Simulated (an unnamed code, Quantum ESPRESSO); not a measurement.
# STM maps of 2H-VSSe, 1 layer, part 4 of 5

Wanted: constant-height and constant-current maps of 2H-VSSe, 1 layer.

Quantum ESPRESSO 7.5; plane-wave DFT, LDA, GBRV ultrasoft pseudopotentials; geometry and cross-check by the unnamed code with PAW datasets.

So far. Step 2 (Relaxation with the unnamed code): The relaxation lowers the energy by 85 meV an atom. Step 4 (Potential by pp.x): The vacuum slopes by 20 meV/Å, alike on both sides: the field of the images of an uncorrected polar slab, so these levels are no clean work functions.

## Step 10: Cross-check with the unnamed code

A second code with its own PAW datasets, on the same atoms.

Level of this step: plane-wave DFT, PBE, unnamed-code PAW (unnamed code).

input.yaml reads:

```yaml
crystal:
  lattice:
    - [3.25, 0.0, 0.0]
    - [-1.625, 2.8145825623, 0.0]
    - [0.0, 0.0, 19.3660927899]
  atoms:
    - { symbol: Se, position: [0.3333333333, 0.6666666667, 0.4202164887] }
    - { symbol: V, position: [0.0, 0.0, 0.506083781], spin: 1.0 }
    - { symbol: S, position: [0.3333333333, 0.6666666667, 0.5795029398] }
magnetization:
  spin_polarized: true
kpoints:
  mp_grid: { grid: [24, 24, 1] }
hamiltonian:
  xc: pbe
scf:
  occupations: { method: fermi_dirac, width: 0.05 }
  convergence: { dr2_threshold: 1.0e-08 }
output:
  band_densities:
    - { e_range: [-1.0, 0.0] }
    - { e_range: [0.0, 1.0] }
    - { e_range: [-0.3, 0.0] }
    - { e_range: [0.0, 2.2] }
  write_potential: true
  write_density: true
  volumetric_format: npy
```

Launch:

```sh
$ dft run input.yaml --threads 4 --pin off --max-ram 8192MiB --backend cpu --events-out ev --progress --plain --runs-dir out
```

Numbers of over 12 decimals in the logs are rounded to 6 here.

The program printed:

```text
[...]
Crystal: 3 atoms, lattice volume = 177.149 Å³
Basis set: ecut = 420 eV, 3533 PW (Γ)
Bands: 22, of which v1, the nominal top of the filled ones, is band 18 counted from 1 (17 counted from 0)
Symmetry: 6 space group operations
[...]
k-points: 61 of 576 (time reversal used)
[...]
Starting moments: Σ|m| = 1 μB on 1 of 3 sites
[...]
SCF iter   1: F=—  HF=-9286.848109 eV  |F-HF|=—  |Δ(HF+E_count)|=         —  Δρ=2.55e-2 (↑2.55e-2 ↓1.21e-2)  dr2=2.49e0  dr2_m=1.90e-1  M=0.475 μB ∫|m|=0.562 μB  β_m=0.30  ethr=3.10e-3  ⟨swp⟩=9.3  Hψ=15327  notcnv=0
[...]
SCF iter  12: F=-9285.950421 eV  HF=-9285.950421 eV  |F-HF|=2.93e-10  |Δ(HF+E_count)|=   1.01e-9  Δρ=1.86e-7 (↑1.86e-7 ↓1.63e-7)  dr2=3.78e-10  dr2_m=2.95e-11  M=0.936 μB ∫|m|=1.172 μB  ethr=5.53e-12  ⟨swp⟩=2.2  Hψ=9926  notcnv=0
SCF 1 converged in 12 iterations: F = -9285.950421 eV  dr2 = 3.78e-10
[...]
NSCF: frozen V_eff on 57 k-points
SCF converged after 12 iterations
Magnetization: 0.9357 μB (17.9679 up, 17.0321 down)
Absolute magnetization: 1.1677 μB (∫|ρ↑−ρ↓|, with the PAW one-centre terms)
[...]
Per-site moments (μB) at R_I (Å): [(-0.056373, 1.034225), (0.784023, 0.971126), (-0.0060462, 0.971126)]
Free energy (F): -9285.950421 eV
[...]
Internal energy: -9285.943095 eV  (E = F + TS)
E sigma→0 (E₀):  -9285.946758 eV
Entropy (-TS):   -0.007325 eV (-2.442 meV/atom)
Fermi energy:    -0.734582 eV
[...]
--- Band table (eV; the first three rows and the last of 122) ---
  k-point 0 ↑: bands = [... 14 lower, -2.4551, -1.6267, -1.6267, -0.6941, 1.7277, 1.7277, 2.0058, 2.0058]
  k-point 1 ↑: bands = [... 14 lower, -2.4638, -1.6535, -1.6367, -0.7031, 1.6691, 1.7345, 1.8800, 1.9814]
  k-point 2 ↑: bands = [... 14 lower, -2.5138, -1.7268, -1.6697, -0.7349, 1.5127, 1.5883, 1.7132, 1.9513]
  k-point 60 ↓: bands = [... 14 lower, -3.9826, -3.8233, -2.1327, -0.0639, 1.0006, 1.7620, 1.9743, 2.8834]
--- Band densities, each state counted as filled ---
  window                                       electrons  max residual (eV)  cut levels
  e_range: [-1, 0]                   1.152778 + 0.519097             6.6e-6           0
  e_range: [0, 1]                    0.270833 + 1.000000             4.8e-4           0
  e_range: [-0.3, 0]                 0.190972 + 0.000000             3.2e-6           0
  e_range: [0, 2.2]                  2.345486 + 2.414931             4.8e-4           0
```

Wall time 21 s (4 threads of Arm Neoverse V2, shared host); peak memory 0.84 GiB.

Numbers from this step:

* free energy: -9285.9504 eV
* energy at zero smearing: -9285.9468 eV
* smearing term TS: 0.007325 eV
* Fermi energy: -0.7346 eV
* magnetization: 0.9357 μB
* absolute magnetization: 1.168 μB
* site moments: -0.05637, 0.7840, -0.006046 μB
* corrugation, -1 to 0 eV, current set at 2.5 Å: 0.6799 Å
* corrugation, -1 to 0 eV, current set at 3.5 Å: 0.2239 Å
* decay constant κ of the states from -1 to 0 eV (the density falls as exp(−2κz)): 1.301 Å⁻¹
* apparent barrier height (κ/0.512)², -1 to 0 eV: 6.451 eV
* corrugation, 0 to 1 eV, current set at 2.5 Å: 0.5651 Å
* corrugation, 0 to 1 eV, current set at 3.5 Å: 0.1778 Å
* decay constant κ of the states from 0 to 1 eV (the density falls as exp(−2κz)): 1.169 Å⁻¹

Tip height over the top atom over a1 and a2. Window -1 to 0 eV about the Fermi level; constant current, set by the mean density at 2.5 Å.

Values in Å, 12 rows by 16 columns, each cell a mean:
```
2.12 2.21 2.34 2.42 2.51 2.56 2.60 2.61 2.61 2.59 2.54 2.48 2.39 2.30 2.17 2.10
2.27 2.36 2.47 2.54 2.61 2.64 2.67 2.67 2.65 2.62 2.56 2.50 2.39 2.30 2.20 2.19
2.39 2.48 2.57 2.62 2.67 2.70 2.71 2.70 2.67 2.63 2.56 2.49 2.39 2.31 2.27 2.30
2.49 2.56 2.63 2.67 2.71 2.72 2.72 2.70 2.66 2.61 2.53 2.46 2.37 2.32 2.34 2.40
2.55 2.60 2.66 2.69 2.71 2.72 2.70 2.68 2.62 2.57 2.49 2.42 2.36 2.35 2.40 2.46
2.57 2.62 2.66 2.68 2.69 2.68 2.66 2.62 2.56 2.50 2.43 2.37 2.35 2.37 2.43 2.50
2.56 2.59 2.62 2.63 2.63 2.62 2.58 2.54 2.48 2.42 2.36 2.33 2.34 2.38 2.44 2.50
2.51 2.54 2.55 2.56 2.54 2.52 2.48 2.44 2.39 2.35 2.32 2.32 2.34 2.38 2.43 2.47
2.43 2.44 2.45 2.44 2.43 2.41 2.39 2.36 2.34 2.33 2.33 2.33 2.34 2.36 2.39 2.41
2.31 2.31 2.31 2.31 2.32 2.33 2.34 2.36 2.37 2.37 2.37 2.36 2.35 2.34 2.32 2.32
2.17 2.16 2.19 2.24 2.30 2.35 2.40 2.43 2.45 2.45 2.44 2.41 2.36 2.32 2.25 2.20
2.06 2.10 2.21 2.29 2.39 2.45 2.50 2.53 2.54 2.53 2.50 2.45 2.38 2.30 2.19 2.11
```
Columns: a1 from 0 to 0.958; rows upwards: a2 from 0 to 0.958.

Tip height over the top atom over a1 and a2. Window -1 to 0 eV about the Fermi level; constant current, set by the mean density at 3.5 Å.

Values in Å, 12 rows by 16 columns, each cell a mean:
```
3.40 3.41 3.44 3.47 3.50 3.53 3.54 3.55 3.55 3.54 3.52 3.49 3.46 3.43 3.40 3.39
3.42 3.45 3.49 3.52 3.55 3.56 3.58 3.58 3.57 3.55 3.53 3.50 3.46 3.43 3.41 3.41
3.46 3.49 3.53 3.55 3.58 3.59 3.60 3.59 3.58 3.56 3.52 3.50 3.46 3.44 3.43 3.44
3.50 3.53 3.56 3.58 3.60 3.61 3.60 3.59 3.57 3.55 3.52 3.49 3.46 3.45 3.45 3.47
3.52 3.55 3.57 3.59 3.60 3.60 3.60 3.58 3.56 3.53 3.50 3.48 3.46 3.46 3.47 3.49
3.53 3.55 3.57 3.58 3.59 3.58 3.57 3.56 3.53 3.51 3.48 3.47 3.46 3.47 3.48 3.51
3.53 3.54 3.56 3.56 3.56 3.55 3.54 3.52 3.50 3.48 3.47 3.46 3.46 3.47 3.49 3.51
3.51 3.52 3.52 3.52 3.52 3.51 3.50 3.49 3.47 3.46 3.46 3.45 3.46 3.47 3.48 3.49
3.48 3.48 3.48 3.48 3.48 3.47 3.47 3.46 3.46 3.46 3.46 3.46 3.46 3.46 3.47 3.47
3.44 3.44 3.44 3.44 3.44 3.45 3.46 3.46 3.47 3.47 3.47 3.46 3.46 3.45 3.45 3.44
3.40 3.40 3.41 3.42 3.44 3.45 3.47 3.48 3.49 3.49 3.48 3.48 3.46 3.44 3.43 3.41
3.39 3.39 3.41 3.43 3.46 3.48 3.50 3.52 3.52 3.52 3.50 3.49 3.46 3.44 3.41 3.39
```
Columns: a1 from 0 to 0.958; rows upwards: a2 from 0 to 0.958.

Site moment by atom:

```tsv
atom	site moment (μB)
Se1	-0.056
V2	0.784
S3	-0.006
```

## Step 11: SCF with pw.x, with K_POINTS = [4, 4, 1]

A sensitivity test on the input.

Level of this step: plane-wave DFT, LDA, GBRV ultrasoft pseudopotentials (Quantum ESPRESSO 7.5).

scf.w0.in reads:

```
&control
  prefix = 'scf.w0'
  outdir = './out'
  pseudo_dir = './pseudo'
  calculation = 'scf'
  tprnfor = .true.
/
&system
  ibrav = 0
  nat = 3
  ntyp = 3
  ecutwfc = 40
  ecutrho = 200
  occupations = 'smearing'
  smearing = 'gaussian'
  degauss = 0.01
  nspin = 2
  starting_magnetization(2) = 0.17
/
&electrons
  conv_thr = 1e-07
  mixing_beta = 0.4
  electron_maxstep = 120
  mixing_mode = 'local-TF'
/
ATOMIC_SPECIES
  Se  78.9710  se_lda_v1.uspp.F.UPF
  V   50.9415  v_lda_v1.4.uspp.F.UPF
  S   32.0600  s_lda_v1.4.uspp.F.UPF
CELL_PARAMETERS angstrom
  3.25000000000033 0.00000000000000 0.00000000000000
  -1.62500000000017 2.81458256229971 0.00000000000000
  0.00000000000000 0.00000000000000 19.36609278990000
ATOMIC_POSITIONS crystal
  Se  0.333333333333 0.666666666667 0.420216488717
  V   0.000000000000 -0.000000000000 0.506083780956
  S   0.333333333333 0.666666666667 0.579502939827
K_POINTS automatic
  4 4 1 0 0 0
```

Launch:

```sh
$ OMP_NUM_THREADS=1 mpirun -n 4 pw.x -nk 1 -in scf.w0.in > scf.w0.out
```

The program printed:

```text
[banner, memory and clock lines left out]
Program PWSCF v.7.5 starts
[citation notice left out]

[...]
Message from routine setup:
[...]
bravais-lattice index     =            0
     lattice parameter (alat)  =       6.1416  a.u.
     unit-cell volume          =    1195.4625 (a.u.)^3
     number of atoms/cell      =            3
     number of atomic types    =            3
     number of electrons       =        25.00
     number of Kohn-Sham states=           17
     kinetic-energy cutoff     =      40.0000  Ry
     charge density cutoff     =     200.0000  Ry
     scf convergence threshold =      1.0E-07
     mixing beta               =       0.4000
     number of iterations used =            8  local-TF  mixing
     Exchange-correlation=  SLA  PZ   NOGX NOGC
                           (   1   1   0   0   0   0   0)

[...]
PseudoPot. # 1 for Se read from file:
     ./pseudo/se_lda_v1.uspp.F.UPF
     Pseudo is Ultrasoft + core correction, Zval =  6.0
     Generated by new atomic code, or converted to UPF format
     Using radial grid of  877 points,  6 beta functions with:
                l(1) =   0
                l(2) =   0
                l(3) =   1
                l(4) =   1
                l(5) =   2
                l(6) =   2
     Q(r) pseudized with  8 coefficients,  rinner =    1.300   1.300   1.300
                                                       1.300   1.300

     PseudoPot. # 2 for V  read from file:
     ./pseudo/v_lda_v1.4.uspp.F.UPF
     Pseudo is Ultrasoft + core correction, Zval = 13.0
     Generated by new atomic code, or converted to UPF format
     Using radial grid of  853 points,  6 beta functions with:
                l(1) =   0
                l(2) =   0
                l(3) =   1
                l(4) =   1
                l(5) =   2
                l(6) =   2
     Q(r) pseudized with  8 coefficients,  rinner =    1.100   1.100   1.100
                                                       1.100   1.100

     PseudoPot. # 3 for S  read from file:
     ./pseudo/s_lda_v1.4.uspp.F.UPF
     Pseudo is Ultrasoft + core correction, Zval =  6.0
     Generated by new atomic code, or converted to UPF format
     Using radial grid of  907 points,  6 beta functions with:
                l(1) =   0
                l(2) =   0
                l(3) =   1
                l(4) =   1
                l(5) =   2
                l(6) =   2
     Q(r) pseudized with  8 coefficients,  rinner =    1.300   1.300   1.300
                                                       1.300   1.300

     atomic species   valence    mass     pseudopotential
     Se                6.00    78.97100     Se( 1.00)
     V                13.00    50.94150     V ( 1.00)
     S                 6.00    32.06000     S ( 1.00)

     Starting magnetic structure
     atomic species   magnetization
     Se              0.000
     V               0.170
     S               0.000

      6 Sym. Ops. (no inversion) found

[...]
number of k points=     4  Gaussian smearing, width (Ry)=  0.0100
[...]
Dense  grid:    57003 G-vectors     FFT dimensions: (  27,  27, 180)

     Smooth grid:    41031 G-vectors     FFT dimensions: (  25,  25, 150)

     Generating pointlists ...
     new r_m :   0.3182 (alat units)  1.9544 (a.u.) for type    1
     new r_m :   0.2988 (alat units)  1.8352 (a.u.) for type    2
     new r_m :   0.2988 (alat units)  1.8352 (a.u.) for type    3

     Initial potential from superposition of free atoms

     starting charge      24.9989, renormalised to      25.0000

     negative rho (up, down):  8.597E-04 6.204E-04
     Starting wfcs are   18 randomized atomic wfcs

     Self-consistent Calculation

     iteration #  1     ecut=    40.00 Ry     beta= 0.40
     Davidson diagonalization with overlap
     ethr =  1.00E-02,  avg # of iterations =  2.0

     Threshold (ethr) on eigenvalues was too large:
     Diagonalizing with lowered threshold

     Davidson diagonalization with overlap
     ethr =  5.43E-04,  avg # of iterations =  2.5

     negative rho (up, down):  5.956E-04 9.136E-04

     total energy              =    -212.53629219 Ry
     estimated scf accuracy    <       0.15582477 Ry

     total magnetization       =     0.94 Bohr mag/cell
     absolute magnetization    =     1.47 Bohr mag/cell

     iteration #  2     ecut=    40.00 Ry     beta= 0.40
[...]
negative rho (up, down):  2.446E-04 1.511E-03

[...]
total energy              =    -212.51878033 Ry
     estimated scf accuracy    <       0.09713486 Ry

     total magnetization       =     0.90 Bohr mag/cell
     absolute magnetization    =     1.35 Bohr mag/cell

     iteration #  3     ecut=    40.00 Ry     beta= 0.40
[...]
negative rho (up, down):  3.570E-04 1.378E-03

[...]
total energy              =    -212.53024510 Ry
     estimated scf accuracy    <       0.00840695 Ry

     total magnetization       =     0.87 Bohr mag/cell
     absolute magnetization    =     1.10 Bohr mag/cell

     iteration #  4     ecut=    40.00 Ry     beta= 0.40
[...]
negative rho (up, down):  4.821E-04 1.279E-03

[...]
total energy              =    -212.52911347 Ry
     estimated scf accuracy    <       0.00489119 Ry

     total magnetization       =     0.87 Bohr mag/cell
     absolute magnetization    =     1.07 Bohr mag/cell

     iteration #  5     ecut=    40.00 Ry     beta= 0.40
[...]
negative rho (up, down):  4.825E-04 1.254E-03

[...]
total energy              =    -212.52995512 Ry
     estimated scf accuracy    <       0.00184512 Ry

     total magnetization       =     0.85 Bohr mag/cell
     absolute magnetization    =     0.99 Bohr mag/cell

     iteration #  6     ecut=    40.00 Ry     beta= 0.40
[...]
negative rho (up, down):  4.760E-04 1.255E-03

[...]
total energy              =    -212.52957930 Ry
     estimated scf accuracy    <       0.00140276 Ry

     total magnetization       =     0.86 Bohr mag/cell
     absolute magnetization    =     1.01 Bohr mag/cell

[...]
iteration # 13     ecut=    40.00 Ry     beta= 0.40
[...]
negative rho (up, down):  6.051E-04 1.451E-03

[...]
total energy              =    -212.52961268 Ry
     estimated scf accuracy    <       0.00000075 Ry

     total magnetization       =     0.85 Bohr mag/cell
     absolute magnetization    =     1.00 Bohr mag/cell

     iteration # 14     ecut=    40.00 Ry     beta= 0.40
[...]
negative rho (up, down):  6.048E-04 1.451E-03

[...]
total energy              =    -212.52961292 Ry
     estimated scf accuracy    <       0.00000022 Ry

     total magnetization       =     0.85 Bohr mag/cell
     absolute magnetization    =     1.00 Bohr mag/cell

     iteration # 15     ecut=    40.00 Ry     beta= 0.40
[...]
negative rho (up, down):  6.021E-04 1.450E-03

[...]
total energy              =    -212.52961304 Ry
     estimated scf accuracy    <       0.00000012 Ry

     total magnetization       =     0.85 Bohr mag/cell
     absolute magnetization    =     1.00 Bohr mag/cell

     iteration # 16     ecut=    40.00 Ry     beta= 0.40
[...]
negative rho (up, down):  5.995E-04 1.448E-03

     Magnetic moment per site  (integrated on atomic sphere of radius R)
     atom   1 (R=0.318)  charge=  3.7575  magn= -0.0394
     atom   2 (R=0.299)  charge= 10.6990  magn=  0.6849
     atom   3 (R=0.299)  charge=  3.9502  magn=  0.0089

[...]
End of self-consistent calculation

 ------ SPIN UP ------------

          k = 0.0000 0.0000 0.0000 (  5161 PWs)   bands (ev):

   -65.3861 -39.5358 -39.5358 -39.5214 -15.5255 -14.2815  -6.5473  -3.4328
    -3.4328  -3.0064  -2.1619  -2.1619  -1.1526   1.1792   1.1792   1.4712
     1.4712

          k = 0.0000 0.2887 0.0000 (  5103 PWs)   bands (ev):

   -65.3802 -39.5947 -39.5496 -39.5101 -14.7615 -13.7614  -5.8287  -5.0273
    -4.1536  -3.3932  -2.5732  -2.5086  -1.7006   0.0914   0.4722   0.8143
     1.6966

[...]
the Fermi energy is    -1.4466 ev

!    total energy              =    -212.52961305 Ry
     estimated scf accuracy    <       0.00000003 Ry
     smearing contrib. (-TS)   =      -0.00069915 Ry
     internal energy E=F+TS    =    -212.52891390 Ry

     The total energy is F=E-TS. E is the sum of the following terms:
     one-electron contribution =    -980.66758656 Ry
     hartree contribution      =     490.65581826 Ry
     xc contribution           =     -57.08815082 Ry
     ewald contribution        =     334.57100522 Ry

     total magnetization       =     0.85 Bohr mag/cell
     absolute magnetization    =     1.00 Bohr mag/cell

     convergence has been achieved in  16 iterations

     negative rho (up, down):  5.995E-04 1.448E-03

     Forces acting on atoms (cartesian axes, Ry/au):

     atom    1 type  1   force =     0.00000000    0.00000000    0.02619910
     atom    2 type  2   force =     0.00000000    0.00000000    0.00277870
     atom    3 type  3   force =     0.00000000    0.00000000   -0.02897780

     Total force =     0.039164     Total SCF correction =     0.000432

[...]
```

The changed values were drawn from a wide range, not chosen for quality; the comparison shows what they did here together.

Beside the run it was changed from:

```tsv
quantity	this run	unchanged run	difference
free energy (eV)	-2891.613	-2891.613	7.4e-4
SCF iterations	16	16
```

The free energy moves by +0.25 meV an atom.

(Continued in part 5 of 5.)

[Logs are printed without paths, hosts, clocks, repeated set-up lines and the standing remarks that a program may print on its own settings, such as how far it seeks lower states.]

[Hosts, paths, dates, database ids (printed as entryN), source tags and the programs' standing remarks are cut or masked in the printed files.]

[Maps of the electrostatic potential energy from the unnamed code leave out the sawtooth potential of an applied field or a dipole correction, so their vacuum need not be flat; planar profiles and work functions include it.]
